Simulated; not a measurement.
Computed results, one entry a study. Some values are withheld and marked by numbers in brackets.

```
Stack of 1T-ZnBr2 under 2H-WSe2, shifted by a third of the diagonal in a perpend
1.0
     3.25235    0.00000    0.00000
    -1.62618    2.81662    0.00000
     0.00000    0.00000   27.21851
Br Zn Se W
2 1 2 1
Direct
  0.66667 0.33333 0.33066
  0.33333 0.66667 0.44993
  0.00000 0.00000 0.39033
  0.66667 0.33333 0.54797
  0.66667 0.33333 0.66934
  0.33333 0.66667 0.60863
# method: plane-wave DFT, RPBE-D3(BJ), built-in PAW (and 9 further levels or steps)
# program: unnamed code
# settings of one run: cutoff 420 eV, 18×18×1 k-mesh, smearing width 0.02585 eV, 2 layers, stack of 1T-ZnBr2 under 2H-WSe2, shifted by a third of the diagonal
# cost: 16 runs, 8.4 min in all on 4 threads of Arm Neoverse V1, shared host (the runs of this entry)
# notes: The program’s warnings: xc potential rough in thin density. Across the functionals the thickness runs from 10.31 to 10.55 Å; those runs use a coarser k-mesh, so they are to be compared with each other. Semilocal functionals give gaps that are too small, and excitons are not included. Spin-orbit coupling is left out, which matters for the bands of elements this heavy. RPBE with D3(BJ) overbinds, and the relaxed cell is some per cent too small.
# gap without field: 1.75 eV
# ionisation energy, upper face: 5.03 eV
# electron affinity, upper face: 3.28 eV
# step between the vacuum levels: [1]
# equivalent conductor thickness, atoms held: 10.5 Å
# equivalent conductor thickness, LDA: 10.6 Å
# equivalent conductor thickness, PBE: 10.5 Å
# equivalent conductor thickness, r2SCAN: 10.4 Å
# equivalent conductor thickness, HSE06: 10.3 Å
```

Q: Give the missing entries.

[1] step between the vacuum levels (1T-ZnBr2 under 2H-WSe2, AB): 0.240 eV. The two faces differ: the vacuum level above lies 0.24 eV higher than the one below.

[Logs are printed without paths, hosts, clocks, repeated set-up lines and the standing remarks that a program may print on its own settings, such as how far it seeks lower states.]

[Hosts, paths, dates, database ids (printed as entryN), source tags and the programs' standing remarks are cut or masked in the printed files.]

[Maps of the electrostatic potential energy from the program leave out the sawtooth potential of an applied field or a dipole correction, so their vacuum need not be flat; planar profiles and work functions include it.]
